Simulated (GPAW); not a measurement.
# Conductance, spin polarisation and thermopower of a kinked nickel chain at 300 K in the two-current picture

A temperature difference across a magnetic contact can drive spin through it without any net charge. How well a contact does this depends on how differently its two spins conduct and respond to heat. The contact here is a monatomic nickel chain with one atom pushed 0.9 Å aside at constant bond length, between leads that are themselves nickel chains. The questions are its conductance, the spin polarisation of its current, its ordinary (charge) thermopower and the difference between the thermopowers of the two spins, all at 300 K.

| quantity | symbol | value | unit | origin |
| --- | --- | --- | --- | --- |
| transmission of spin up one grid step below the Fermi level | T^up(-) | 0.9837 | – | computed [1] |
| transmission of spin up at the Fermi level | T^up_0 | 0.9823 | – | computed [1] |
| transmission of spin up one grid step above | T^up(+) | 0.9807 | – | computed [1] |
| transmission of spin down one grid step below the Fermi level | T^down(-) | 3.822 | – | computed [1] |
| transmission of spin down at the Fermi level | T^down_0 | 3.592 | – | computed [1] |
| transmission of spin down one grid step above | T^down(+) | 2.766 | – | computed [1] |
| grid step | δ | 0.05000 | eV | computed [1] |
| temperature | Θ | 300 | K | chosen condition |
| level of the transmission function | level | LDA, dzp atomic-orbital basis | – | computed [1] |

[1] Computed: GPAW 26.7.0, PAW setups; Landauer transmission from Green's functions with principal layers (ASE), zero bias.

Constants: G_0 = 7.7481×10⁻⁵ S; k_B = 8.6173×10⁻⁵ eV/K.

## A student's solution (with one error)

"The spins conduct in parallel, so I add their transmissions at the Fermi level and multiply by the conductance quantum:

G = G₀ (T↑ + T↓) = 7.7481×10⁻⁵ S × (0.9823 + 3.592) = 354.4 µS

The polarisation is the difference over the sum:

P = (0.9823 − 3.592)/(0.9823 + 3.592) = −0.571

Spin down carries most of the current. The thermopowers should follow from the slopes of the transmissions."

## Tutor: a test with a simpler wire

Take a non-magnetic wire with one fully open channel, so that T↑ = T↓ = 1. It must conduct 2e²/h. The student's formula gives 4e²/h. The constant G₀ = 2e²/h already counts both spins, and a single spin channel conducts only e²/h.

The polarisation survives because the prefactor cancels in the ratio. The spin current worked out below would have come out doubled.

## The two currents

Without spin-orbit coupling or spin-flip scattering, each spin has its own Landauer formula. With e > 0 and electron flow from left to right counted as positive,

I_σ = (e/h) ∫ T_σ(E) [f_L − f_R] dE

Transport is taken as coherent and elastic. Let the left lead be hotter by a small ΔΘ and its chemical potential higher by a small Δμ. Expanding the Fermi functions to first order in both, and T_σ(E) to first order about E_F (the Sommerfeld expansion), gives

I_σ = G_σ (Δμ/e − S_σ ΔΘ)

G_σ = (e²/h) T_σ(E_F)

S_σ = −(π² k_B² Θ/3e) d ln T_σ/dE

The last line is Mott's formula. Both spins feel the same Δμ, which assumes that no spin accumulates in the leads. Setting the total current to zero gives Δμ/e = S ΔΘ, with

S = (G↑S↑ + G↓S↓)/(G↑ + G↓)

Putting this back leaves two equal and opposite spin currents, whose difference is

|I↑ − I↓| = 2G↑G↓ |S↑ − S↓| ΔΘ/(G↑ + G↓)

## The working redone

With half of G₀ for each spin,

G = (7.7481×10⁻⁵ S / 2) × (0.9823 + 3.592) = 177.2 µS

The prefactor of Mott's formula, with k_B in eV/K and 10⁶ µV to the volt, is

c = (π²/3) × (8.6173×10⁻⁵)² × 300 × 10⁶ = 7.329 µV eV/K

The slopes are taken between the grid points on either side of E_F, which lie 2 × 0.05000 eV apart:

S↑ = −7.329 × ln(0.9807/0.9837)/(2 × 0.05000) = −7.329 × (−0.003054)/(2 × 0.05000) = 0.224 µV/K

S↓ = −7.329 × ln(2.766/3.822)/(2 × 0.05000) = −7.329 × (−0.3234)/(2 × 0.05000) = 23.7 µV/K

Both are positive because both transmissions fall with energy. The contrast in size fits the known electronic structure of nickel: the majority d states are filled, leaving a broad s-like band at the Fermi level, while minority d bands still cross it.

The charge thermopower is the weighted mean:

S = (0.9823 × 0.224 + 3.592 × 23.7)/(0.9823 + 3.592) = 85.35/4.574 = 18.7 µV/K

The spin-dependent thermopower is

S↑ − S↓ = 0.224 − 23.7 = −23.5 µV/K

Since 2G↑G↓/(G↑ + G↓) = G₀T↑T↓/(T↑ + T↓), the spin current per kelvin is

|I↑ − I↓|/ΔΘ = 7.7481×10⁻⁵ × 0.9823 × 3.592/4.574 × 23.5×10⁻⁶ A/K = 1400 pA/K

Spin-up electrons drift from hot to cold and spin-down electrons from cold to hot.

| step | symbol | value | unit |
| --- | --- | --- | --- |
| conductance | G | 177.2 | µS |
| spin polarisation of the current | P | −0.571 | – |
| prefactor of Mott's formula | c | 7.329 | µV eV/K |
| thermopower of spin up | S_↑ | 0.224 | µV/K |
| thermopower of spin down | S_↓ | 23.7 | µV/K |
| charge thermopower | S | 18.7 | µV/K |
| spin-dependent thermopower | S_↑- S_↓ | −23.5 | µV/K |
| spin current per kelvin at zero charge current, as a charge-current difference | ∣I_↑- I_↓∣/ΔΘ | 1400 | pA/K |

## Against the full thermal integrals

The fuller calculation keeps the Landauer integrals and puts in the whole computed transmission, interpolated in ln T between these points:

transmissions over the thermal window (input of the reference) (computed: GPAW 26.7.0, PAW setups; Landauer transmission from Green's functions with principal layers (ASE), zero bias):

| E − E_F (eV) | T up | T down |
| --- | --- | --- |
| −0.1500 | 0.9864 | 4.151 |
| −0.1000 | 0.9851 | 4.003 |
| −0.05000 | 0.9837 | 3.822 |
| 0 | 0.9823 | 3.592 |
| 0.05000 | 0.9807 | 2.766 |
| 0.1000 | 0.9791 | 2.597 |
| 0.1500 | 0.9772 | 2.526 |

| quantity | by hand | reference | unit | hand value less reference |
| --- | --- | --- | --- | --- |
| spin polarisation | −0.571 | −0.553 (a) | – | −0.018 |
| charge thermopower | 18.7 | 13.7 (a) | µV/K | +5.00 |
| spin-dependent thermopower | −23.5 | −17.4 (a) | µV/K | −6.10 (−35 %) |

(a) Full calculation, as in [1].

The polarisation is close. Its small excess in magnitude has a visible cause: T↓ drops by 0.826 in the first step above E_F but rises by little more than a quarter as much in the first step below, so its thermal average lies under its value at E_F.

Both thermopowers are more than a third too large in magnitude. Integrating the thermal integral by parts shows why:

∫ T_σ (E − E_F)(−∂f/∂E) dE = ∫ (dT_σ/dE) W(E) dE

W(E) = ∫_E^∞ (E′ − E_F)(−∂f/∂E′) dE′

The weight W is a bell centred on E_F. One grid step is about two k_BΘ, and about a third of the bell's area lies farther out than that. There the slope of T↓ is only about a third of the one used in Mott's formula. This argument takes about a fifth off S↓, which is most of the miss.

Estimate and reference share the same transmissions, so the comparison tests only the expansion and the finite-difference slope that goes with it. It says nothing about the electronic structure. For this model junction the better answers are the integrated ones: a polarisation of −0.553, a charge thermopower of 13.7 µV/K and a spin-dependent thermopower of −17.4 µV/K. The conductance estimate of 177.2 µS is slightly high for the same reason as the polarisation: the full integral gives a value roughly 4 % lower. The spin current of 1400 pA/K is proportional to the spin-dependent thermopower, so it too is more than a third too large.

A real contact departs from the model in several ways. The geometry is built from typical bond lengths and not relaxed. Magnons and spin-orbit coupling mix the two currents, and at 300 K a finite chain needs anisotropy or a field to hold its magnetic order.

## The next calculation

The first improvement is a finer energy grid for T↓ between E_F and 0.05 eV above it. The sudden drop there may mark the upper edge of one or more d channels, though that is a conjecture. The reference spreads the drop over the whole step. If it is really sharp and lies close to E_F, where W is large, the charge thermopower rises above the reference value and the spin-dependent one becomes more negative. If it lies near the upper end of the step, both shrink in magnitude.

Bulk nickel electrodes would come after that, because the narrow bands and poor screening of chain leads differ from those of a bulk contact.

Run time: 10 min on 1 thread of Arm Neoverse V1, shared host (GPAW, transmission, LDA, LCAO, spin-polarised, Ni, 15 atoms, k-mesh 1×1×3, basis dzp, transverse mesh 1×1).
